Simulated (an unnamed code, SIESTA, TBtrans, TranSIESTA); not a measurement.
# Transport through Al(111) with the stacking steps -, part 3 of 4

Aim: how much does the transmission of Al(111) with the stacking steps - hang on the level of theory? The current runs along the third cell vector; the first and last atoms are layers of the leads.

SIESTA 5.4.2, TranSIESTA 5.4.2, TBtrans 5.4.2 and the unnamed code; PBE, numerical atomic orbitals (DZP), PseudoDojo norm-conserving files converted to PSML; other levels are named step by step (the session's first sound run).

So far, conductance (G₀): step 4 (transmission at zero bias, case PBE, DZP) 1.16. Also open channels of the lead: step 4 1.30.

## 6. Self-consistent junction, 0 V

This step: PBE, numerical atomic orbitals (TZP), PseudoDojo norm-conserving files converted to PSML; open system by non-equilibrium Green functions (TranSIESTA 5.4.2).

Changed here: basis TZP, energy shift 0.002 Ry. A smaller basis is cheaper as a rule and a larger one more complete; the conductance shows what that is worth. The electrode was run again at this level first.

DEV.fdf

```
SystemLabel DEV
NumberOfAtoms 14
NumberOfSpecies 1
%block ChemicalSpeciesLabel
  1 13 Al
%endblock ChemicalSpeciesLabel
LatticeConstant 1.0 Ang
%block LatticeVectors
  2.856711 0.000000 0.000000
  1.428356 2.473985 0.000000
  0.000000 0.000000 32.654931
%endblock LatticeVectors
AtomicCoordinatesFormat Ang
%block AtomicCoordinatesAndAtomicSpecies
  0.000000 0.000000 1.166248 1
  1.428356 0.824662 3.498743 1
  2.856711 1.649323 5.831238 1
  0.000000 0.000000 8.163733 1
  1.428356 0.824662 10.496228 1
  2.856711 1.649323 12.828723 1
  1.428356 0.824662 15.161218 1
  2.856711 1.649323 17.493713 1
  0.000000 0.000000 19.826208 1
  1.428356 0.824662 22.158703 1
  2.856711 1.649323 24.491198 1
  0.000000 0.000000 26.823694 1
  1.428356 0.824662 29.156189 1
  2.856711 1.649323 31.488684 1
%endblock AtomicCoordinatesAndAtomicSpecies
XC.Functional GGA
XC.Authors PBE
PAO.BasisSize TZP
PAO.EnergyShift 0.002 Ry
PAO.SplitNorm 0.15
Mesh.Cutoff 250 Ry
ElectronicTemperature 300 K
Spin non-polarized
MaxSCFIterations 200
SCF.MustConverge true
SCF.DM.Tolerance 0.002
SCF.H.Tolerance 0.03 eV
TS.SCF.DM.Tolerance 0.0001
TS.SCF.H.Tolerance 2.205e-04 Ry
SCF.Mixer.Method Pulay
SCF.Mixer.Weight 0.05
SCF.Mixer.History 10
WriteMullikenPop 1
%block kgrid.MonkhorstPack
  10 0 0 0.0
  0 10 0 0.0
  0 0 2 0.0
%endblock kgrid.MonkhorstPack
%block TS.Elecs
  Left
  Right
%endblock TS.Elecs
%block TS.Elec.Left
  HS ELEC.TSHS
  DM-init bulk
  chemical-potential Left
  semi-inf-direction -A3
  electrode-position 1
  bulk true
  Eta 0.0001 eV
  Out-of-core true
  tbt.Out-of-core false
%endblock TS.Elec.Left
%block TS.Elec.Right
  HS ELEC.TSHS
  DM-init bulk
  chemical-potential Right
  semi-inf-direction +A3
  electrode-position end -1
  bulk true
  Eta 0.0001 eV
  Out-of-core true
  tbt.Out-of-core false
%endblock TS.Elec.Right
%block TS.ChemPots
  Left
  Right
%endblock TS.ChemPots
%block TS.ChemPot.Left
  mu V/2
  contour.eq
    begin
      C-Left
      T-Left
    end
%endblock TS.ChemPot.Left
%block TS.Contour.C-Left
  part circle
  from -30.0 eV + V/2 to -10 kT + V/2
  points 25
  method g-legendre
%endblock TS.Contour.C-Left
%block TS.Contour.T-Left
  part tail
  from prev to inf
  points 10
  method g-fermi
%endblock TS.Contour.T-Left
%block TS.ChemPot.Right
  mu -V/2
  contour.eq
    begin
      C-Right
      T-Right
    end
%endblock TS.ChemPot.Right
%block TS.Contour.C-Right
  part circle
  from -30.0 eV - V/2 to -10 kT - V/2
  points 25
  method g-legendre
%endblock TS.Contour.C-Right
%block TS.Contour.T-Right
  part tail
  from prev to inf
  points 10
  method g-fermi
%endblock TS.Contour.T-Right
TS.Elecs.Neglect.Principal true
TS.Contours.Eq.Pole 2.5 eV
%block TS.Contours.nEq
  neq
%endblock TS.Contours.nEq
%block TS.Contour.nEq.neq
  part line
  from -|V|/2 - 5 kT to |V|/2 + 5 kT
  delta 0.02 eV
  method mid-rule
%endblock TS.Contour.nEq.neq
Diag.ParallelOverK true
SaveElectrostaticPotential true
DM.UseSaveDM true
SolutionMethod transiesta
TS.Voltage 0 eV
TS.SCF.dQ.Converge false
TS.Contours.nEq.Eta 0.005 eV
```

Launch:

```bash
> OMP_NUM_THREADS=1 mpirun -n 4 siesta DEV.fdf > long.scf0.out
```

The program printed:

```text
[...]
initatomlists: Number of atoms, orbitals, and projectors:     14   238   252
siesta: k-grid: Number of k-points = 116
ts: Voltage                                         =    0.0000 Volts
Attempting to read DM, EDM from TSDE file... Failed...
Attempting to read DM from file... Failed...
InitMesh: MESH = 24 x 24 x 320 = 184320
[...]
iscf     Eharris(eV)        E_KS(eV)     FreeEng(eV)     dDmax    Ef(eV) dHmax(eV)
[...]
ts-scf:   20     2652.560101     2652.560100     2652.560100  0.000008 -6.255878  0.003343
ts-q:     0.005     8.248    -0.011     8.248    -0.011 -0.248E+02
ts-scf:   21     2652.560099     2652.560099     2652.560099  0.000008 -6.255878  0.003176
ts-q:     0.005     8.248    -0.011     8.248    -0.011 -0.248E+02
ts-scf:   22     2652.560098     2652.560097     2652.560097  0.000007 -6.255878  0.003026
ts-q:     0.005     8.248    -0.011     8.248    -0.011 -0.248E+02
ts-scf:   23     2652.560095     2652.560094     2652.560094  0.000006 -6.255878  0.002898
[...]
SCF Convergence by DM+H criterion
max |DM_out - DM_in|         :     0.0000057705
max |H_out - H_in|      (eV) :     0.0028976364
     Q(TS) - Q(dev)          :   -24.7688843016
SCF cycle converged after 23 iterations
Total charge                  [Q]  :     17.23112
Excess charge                [dQ]  : -2.47689E+01
siesta:         Total =    2847.770216
siesta:         Fermi =      -6.255878
Job completed
```

The run finished with changed settings (basis = "TZP" and shift = 0.002); it serves as a test.

The cycle met its tolerances with 25 electrons missing, so this case is not a sound solution and its transmission is not used. The charge balance is the check that shows it.

Side by side:

| quantity | this run | sound run | difference |
| --- | --- | --- | --- |
| orbitals | 238 | 182 | 56 |
| excess charge of the open region (e) | -24.8 | 7.190e-4 | -24.8 |

One result that differs is the excess charge of the open region, -24.8 e against 7.2e-4 e.

## 7. T(E) at 0 V

This step: PBE, numerical atomic orbitals (TZP), PseudoDojo norm-conserving files converted to PSML; open system by non-equilibrium Green functions (TBtrans 5.4.2).

TBT.fdf

```
TS.Voltage 0 eV
%block TBT.k
  18 0 0 0.0
  0 18 0 0.0
  0 0 1 0.0
%endblock TBT.k
%block TBT.Contour.line
  from -1.02 eV to 1.02 eV
  delta 0.04 eV
  method mid-rule
%endblock TBT.Contour.line
TBT.T.Bulk true
TBT.DOS.Gf true
TBT.T.Eig 0
TBT.Elecs.Eta 0.0001 eV
%include DEV.fdf
```

Launch:

```bash
> OMP_NUM_THREADS=1 mpirun -n 4 tbtrans TBT.fdf > long.tbt0.out
```

The program printed:

```text
[set-up: chosen lines alone; mixer, timer, moment and ruler lines and repeats of a warning are left out throughout]
                           *  WELCOME TO TBtrans  *
reinit: Reading from file TBT.fdf
reinit: System Label: DEV
tbt: Number of transport k-points = 164
tbt: Electronic temperature (reference)             =  300.0000 K
tbt: No applied bias
tbt:           >> Electrodes <<
tbt: >> Left
tbt:   Chemical shift                               =    0.000000 eV
tbt:   Electronic temperature                       =  300.000000 K
tbt:   Electrode self-energy imaginary Eta          =  0.1000E-03 eV
tbt: >> Right
tbt:   Chemical shift                               =    0.000000 eV
tbt:   Electronic temperature                       =  300.000000 K
tbt:   Electrode self-energy imaginary Eta          =  0.1000E-03 eV
ts:              >> TBtrans contour <<
 Left principal cell is extending out with 1590 elements:
    Atom 3 connects with atom 1
    Orbital 49 connects with orbital 15
    Hamiltonian value: |H(49,8736)|@R=2 =  0.805E-02 eV
    Overlap          :  S(49,8736)|@R=2 =  0.747E-04
 Right principal cell is extending out with 1590 elements:
    Atom 1 connects with atom 3
    Orbital 15 connects with orbital 49
    Hamiltonian value: |H(15,16114)|@R=-2 =  0.805E-02 eV
    Overlap          :  S(15,16114)|@R=-2 =  0.747E-04
Region (8): [A]-device
  [ 4 -- 11 ]
  [ 1 -- 3 ]
  [ 4 -- 7 ]
  [ 12 -- 14 ]
  [ 8 -- 11 ]
Region (3): [TRI] device region
tbt: Estimated file size of DEV.TBT.nc: 7.700 MB
[...]
Currents (ensure entire Fermi function window):
Left -> Right, V [V] / I [A]:  0.00000     V /  0.00000     A
Left -> Right, V [V] / P [W]:  0.00000     V /  0.00000     W
```

The run finished with changed settings (basis = "TZP" and shift = 0.002); it serves as a test.

The cycle met its tolerances with 25 electrons missing, so this case is not a sound solution and its transmission is not used. The charge balance is the check that shows it.

The two runs compared:

| quantity | this run | sound run | difference |
| --- | --- | --- | --- |
| transmission at the Fermi level | 3.077e-4 | 1.1534 | -1.15 |
| open channels of the lead | 1.9187 | 1.2991 | 0.620 |
| conductance (G₀) | 3.270e-4 | 1.1637 | -1.16 |
| conductance per area (S/m²) | 3.585e11 | 1.276e15 | -1.3e15 |

One result that differs is the transmission at the Fermi level, 3.1e-4 against 1.15.

## 8. Self-consistent junction, 0 V, case periodic cell

This step: PBE, numerical atomic orbitals (DZP), PseudoDojo norm-conserving files converted to PSML; periodic run of the junction (SIESTA 5.4.2).

Changed here: periodic cell. A periodic run needs no contour and no self-energies in its cycle; at zero bias it agrees with the open one where the leads screen well.

Changes to DEV.fdf since step 6:

```diff
@@ -31,4 +31,4 @@
 XC.Authors PBE
-PAO.BasisSize TZP
-PAO.EnergyShift 0.002 Ry
+PAO.BasisSize DZP
+PAO.EnergyShift 0.01 Ry
 PAO.SplitNorm 0.15
@@ -39,6 +39,4 @@
 SCF.MustConverge true
-SCF.DM.Tolerance 0.002
-SCF.H.Tolerance 0.03 eV
-TS.SCF.DM.Tolerance 0.0001
-TS.SCF.H.Tolerance 2.205e-04 Ry
+SCF.DM.Tolerance 0.0001
+SCF.H.Tolerance 0.001 eV
 SCF.Mixer.Method Pulay
@@ -136,5 +134,3 @@
 DM.UseSaveDM true
-SolutionMethod transiesta
-TS.Voltage 0 eV
-TS.SCF.dQ.Converge false
-TS.Contours.nEq.Eta 0.005 eV
+SolutionMethod diagon
+TS.HS.Save true
```

Launch:

```bash
> OMP_NUM_THREADS=1 mpirun -n 4 siesta DEV.fdf > periodic.scf0.out
```

The program printed:

```text
[...]
initatomlists: Number of atoms, orbitals, and projectors:     14   182   252
siesta: k-grid: Number of k-points = 116
Attempting to read DM from file... Failed...
InitMesh: MESH = 24 x 24 x 320 = 184320
[...]
iscf     Eharris(eV)        E_KS(eV)     FreeEng(eV)     dDmax    Ef(eV) dHmax(eV)
[...]
scf:   12     -881.580921     -881.580303     -881.600444  0.000146 -4.597692  0.116097
   scf:   13     -881.580449     -881.580450     -881.600584  0.000114 -4.597602  0.004149
   scf:   14     -881.580451     -881.580450     -881.600584  0.000012 -4.597621  0.002334
   scf:   15     -881.580452     -881.580451     -881.600584  0.000009 -4.597625  0.000518
[...]
SCF Convergence by DM+H criterion
max |DM_out - DM_in|         :     0.0000092240
max |H_out - H_in|      (eV) :     0.0005176164
SCF cycle converged after 15 iterations
siesta:         Total =    -881.580451
siesta:         Fermi =      -4.597625
Job completed
```

Counted from each run's Fermi level, the end layer's on-site energies lie 0.0099 eV from those of the bulk electrode, a small step on average.

## 9. T(E) at 0 V, case periodic cell

This step: PBE, numerical atomic orbitals (DZP), PseudoDojo norm-conserving files converted to PSML; Hamiltonian of the periodic cell between leads' self-energies (TBtrans 5.4.2).

Changes to TBT.fdf since step 7:

```diff
@@ -1,2 +1,3 @@
 TS.Voltage 0 eV
+TBT.HS DEV.TSHS
 %block TBT.k
```

Launch:

```bash
> OMP_NUM_THREADS=1 mpirun -n 4 tbtrans TBT.fdf > periodic.tbt0.out
```

The program printed:

```text
[set-up: chosen lines alone; mixer, timer, moment and ruler lines and repeats of a warning are left out throughout]
                           *  WELCOME TO TBtrans  *
reinit: Reading from file TBT.fdf
reinit: System Label: DEV
tbt: Number of transport k-points = 164
tbt: Electronic temperature (reference)             =  300.0000 K
tbt: No applied bias
tbt:           >> Electrodes <<
tbt: >> Left
tbt:   Chemical shift                               =    0.000000 eV
tbt:   Electronic temperature                       =  300.000000 K
[...]
Overlap          :  S(37,6368)|@R=2 =   0.00
 Right principal cell is extending out with 384 elements:
    Atom 1 connects with atom 3
    Orbital 11 connects with orbital 37
    Hamiltonian value: |H(11,9826)|@R=-2 =  0.108E-06 eV
    Overlap          :  S(11,9826)|@R=-2 =   0.00
Region (8): [A]-device
  [ 4 -- 11 ]
  [ 1 -- 3 ]
  [ 4 -- 7 ]
  [ 12 -- 14 ]
  [ 8 -- 11 ]
Region (3): [TRI] device region
tbt: Estimated file size of DEV.TBT.nc: 5.913 MB
[...]
Currents (ensure entire Fermi function window):
Left -> Right, V [V] / I [A]:  0.00000     V /  0.00000     A
Left -> Right, V [V] / P [W]:  0.00000     V /  0.00000     W
```

One spin. Table of transmission by energy, zero at the Fermi level:

| energy (eV) | transmission |
| --- | --- |
| -1.000 | 1.08 |
| -0.960 | 1.08 |
| -0.880 | 1.10 |
| -0.840 | 1.10 |
| -0.800 | 1.12 |
| -0.720 | 1.14 |
| -0.680 | 1.15 |
| -0.640 | 1.14 |
| -0.560 | 1.14 |
| -0.520 | 1.13 |
| -0.440 | 1.14 |
| -0.400 | 1.14 |
| -0.360 | 1.14 |
| -0.280 | 1.12 |
| -0.240 | 1.12 |
| -0.200 | 1.11 |
| -0.120 | 1.15 |
| -0.080 | 1.15 |
| -0.040 | 1.17 |
| 0.000 | 1.15 |
| 0.040 | 1.16 |
| 0.080 | 1.19 |
| 0.120 | 1.19 |
| 0.200 | 1.22 |
| 0.240 | 1.23 |
| 0.280 | 1.25 |
| 0.360 | 1.27 |
| 0.400 | 1.24 |
| 0.440 | 1.28 |
| 0.520 | 1.29 |
| 0.560 | 1.30 |
| 0.600 | 1.30 |
| 0.640 | 1.28 |
| 0.680 | 1.27 |
| 0.720 | 1.26 |
| 0.800 | 1.32 |
| 0.840 | 1.36 |
| 0.880 | 1.35 |
| 0.960 | 1.34 |
| 1.000 | 1.32 |

The conductance is 1.16 G0, within 0.5 % of that of the case PBE, DZP. Per area that is a resistance of 7.8e-4 Ω µm², or 0.0981 fΩ m² once the contact resistance of the lead's 1.330 channels (thermal mean) is taken off.

## 10. The junction at zero bias, case basis SZ

This step: PBE, numerical atomic orbitals (SZ), PseudoDojo norm-conserving files converted to PSML; open system by non-equilibrium Green functions (TranSIESTA 5.4.2).

Changed here: basis SZ. A smaller basis is cheaper as a rule and a larger one more complete; the conductance shows what that is worth. The electrode was run again at this level first.

Changes to DEV.fdf since step 8:

```diff
@@ -31,3 +31,3 @@
 XC.Authors PBE
-PAO.BasisSize DZP
+PAO.BasisSize SZ
 PAO.EnergyShift 0.01 Ry
@@ -39,4 +39,6 @@
 SCF.MustConverge true
-SCF.DM.Tolerance 0.0001
-SCF.H.Tolerance 0.001 eV
+SCF.DM.Tolerance 0.002
+SCF.H.Tolerance 0.03 eV
+TS.SCF.DM.Tolerance 0.0001
+TS.SCF.H.Tolerance 2.205e-04 Ry
 SCF.Mixer.Method Pulay
@@ -134,3 +136,5 @@
 DM.UseSaveDM true
-SolutionMethod diagon
-TS.HS.Save true
+SolutionMethod transiesta
+TS.Voltage 0 eV
+TS.SCF.dQ.Converge false
+TS.Contours.nEq.Eta 0.005 eV
```

Launch:

```bash
> OMP_NUM_THREADS=1 mpirun -n 4 siesta DEV.fdf > sz.scf0.out
```

The program printed:

```text
[...]
initatomlists: Number of atoms, orbitals, and projectors:     14    56   252
siesta: k-grid: Number of k-points = 116
ts: Voltage                                         =    0.0000 Volts
Attempting to read DM, EDM from TSDE file... Failed...
Attempting to read DM from file... Failed...
InitMesh: MESH = 24 x 24 x 320 = 184320
[...]
iscf     Eharris(eV)        E_KS(eV)     FreeEng(eV)     dDmax    Ef(eV) dHmax(eV)
[...]
ts-scf:    9    -1083.658067    -1083.653048    -1083.653048  0.000675 -4.000840  0.013213
[...]
ts-scf:   11    -1083.650724    -1083.651673    -1083.651673  0.000112 -4.000840  0.028685
ts-q:    23.923     8.912     0.081     8.912     0.081 -0.246E-02
ts-scf:   12    -1083.648716    -1083.650187    -1083.650187  0.000086 -4.000840  0.002839
[...]
SCF Convergence by DM+H criterion
max |DM_out - DM_in|         :     0.0000857361
max |H_out - H_in|      (eV) :     0.0028391075
     Q(TS) - Q(dev)          :    -0.0024567786
SCF cycle converged after 12 iterations
Total charge                  [Q]  :     41.99754
Excess charge                [dQ]  : -2.45678E-03
siesta:         Total =    -871.063127
siesta:         Fermi =      -4.000840
Job completed
```

The open region is not held to a fixed charge; it ends 0.0025 electron under neutrality, which is small.

## 11. T(E) at 0 V, case basis SZ

This step: PBE, numerical atomic orbitals (SZ), PseudoDojo norm-conserving files converted to PSML; open system by non-equilibrium Green functions (TBtrans 5.4.2).

Changes to TBT.fdf since step 9:

```diff
@@ -1,3 +1,2 @@
 TS.Voltage 0 eV
-TBT.HS DEV.TSHS
 %block TBT.k
```

Launch:

```bash
> OMP_NUM_THREADS=1 mpirun -n 4 tbtrans TBT.fdf > sz.tbt0.out
```

The program printed:

```text
[set-up: chosen lines alone; mixer, timer, moment and ruler lines and repeats of a warning are left out throughout]
                           *  WELCOME TO TBtrans  *
reinit: Reading from file TBT.fdf
reinit: System Label: DEV
tbt: Number of transport k-points = 164
tbt: Electronic temperature (reference)             =  300.0000 K
tbt: No applied bias
tbt:           >> Electrodes <<
tbt: >> Left
tbt:   Chemical shift                               =    0.000000 eV
tbt:   Electronic temperature                       =  300.000000 K
[...]
Overlap          :  S(11,1959)|@R=2 =   0.00
 Right principal cell is extending out with 54 elements:
    Atom 1 connects with atom 3
    Orbital 3 connects with orbital 11
    Hamiltonian value: |H(3,3023)|@R=-2 =  0.399E-07 eV
    Overlap          :  S(3,3023)|@R=-2 =   0.00
Region (8): [A]-device
  [ 4 -- 11 ]
  [ 1 -- 3 ]
  [ 4 -- 7 ]
  [ 12 -- 14 ]
  [ 8 -- 11 ]
Region (3): [TRI] device region
tbt: Estimated file size of DEV.TBT.nc: 1.892 MB
[...]
Currents (ensure entire Fermi function window):
Left -> Right, V [V] / I [A]:  0.00000     V /  0.00000     A
Left -> Right, V [V] / P [W]:  0.00000     V /  0.00000     W
```

One spin. Transmission against energy, zero at the Fermi level:

| energy (eV) | transmission |
| --- | --- |
| -1.000 | 0.966 |
| -0.920 | 0.980 |
| -0.880 | 0.998 |
| -0.800 | 1.02 |
| -0.720 | 1.02 |
| -0.680 | 1.02 |
| -0.640 | 1.02 |
| -0.600 | 1.01 |
| -0.520 | 0.994 |
| -0.440 | 1.01 |
| -0.360 | 1.01 |
| -0.320 | 1.03 |
| -0.240 | 0.999 |
| -0.160 | 1.02 |
| -0.120 | 1.03 |
| -0.040 | 1.03 |
| 0.000 | 1.06 |
| 0.040 | 1.07 |
| 0.080 | 1.08 |
| 0.120 | 1.05 |
| 0.160 | 1.06 |
| 0.240 | 1.07 |
| 0.320 | 1.10 |
| 0.360 | 1.11 |
| 0.440 | 1.14 |
| 0.520 | 1.15 |
| 0.600 | 1.17 |
| 0.640 | 1.17 |
| 0.720 | 1.19 |
| 0.800 | 1.15 |
| 0.880 | 1.19 |
| 0.920 | 1.20 |
| 1.000 | 1.23 |

The conductance is 1.05 G0, 9.5 % under that of the case PBE, DZP. Per area that is a resistance of 8.7e-4 Ω µm², or 0.178 fΩ m² once the contact resistance of the lead's 1.326 channels (thermal mean) is taken off.

## 12. The junction at zero bias, case basis TZP

This step: PBE, numerical atomic orbitals (TZP), PseudoDojo norm-conserving files converted to PSML; open system by non-equilibrium Green functions (TranSIESTA 5.4.2).

Changed here: basis TZP. A smaller basis is cheaper as a rule and a larger one more complete; the conductance shows what that is worth. The electrode was run again at this level first.

Changes to DEV.fdf since step 10:

```diff
@@ -31,3 +31,3 @@
 XC.Authors PBE
-PAO.BasisSize SZ
+PAO.BasisSize TZP
 PAO.EnergyShift 0.01 Ry
```

Launch:

```bash
> OMP_NUM_THREADS=1 mpirun -n 4 siesta DEV.fdf > tzp.scf0.out
```

The program printed:

```text
[...]
initatomlists: Number of atoms, orbitals, and projectors:     14   238   252
siesta: k-grid: Number of k-points = 116
ts: Voltage                                         =    0.0000 Volts
Attempting to read DM, EDM from TSDE file... Failed...
Attempting to read DM from file... Failed...
InitMesh: MESH = 24 x 24 x 320 = 184320
[...]
iscf     Eharris(eV)        E_KS(eV)     FreeEng(eV)     dDmax    Ef(eV) dHmax(eV)
[...]
ts-scf:   37    -1074.188805    -1074.187867    -1074.187867  0.000064 -4.856009  0.007383
[...]
ts-scf:   39    -1074.189953    -1074.189223    -1074.189223  0.000105 -4.856009  0.005268
ts-q:    22.985     7.994     1.013     7.994     1.008  0.780E-03
ts-scf:   40    -1074.187588    -1074.188415    -1074.188415  0.000020 -4.856009  0.001607
[...]
SCF Convergence by DM+H criterion
max |DM_out - DM_in|         :     0.0000203704
max |H_out - H_in|      (eV) :     0.0016066677
     Q(TS) - Q(dev)          :     0.0007800361
SCF cycle converged after 40 iterations
Total charge                  [Q]  :     42.00078
Excess charge                [dQ]  :  7.80036E-04
siesta:         Total =    -881.999937
siesta:         Fermi =      -4.856009
Job completed
```

The open region is not held to a fixed charge; it ends 7.8e-4 electron over neutrality, which is small.

(Part 3 of 4 ends here.)

[Logs are printed without paths, hosts, clocks, repeated set-up lines and the standing remarks that a program may print on its own settings, such as how far it seeks lower states.]

[Hosts, paths, dates, database ids (printed as entryN), source tags and the programs' standing remarks are cut or masked in the printed files.]

[The hand estimate by Mott's formula is printed only where it lies within 25 % of the full integral.]
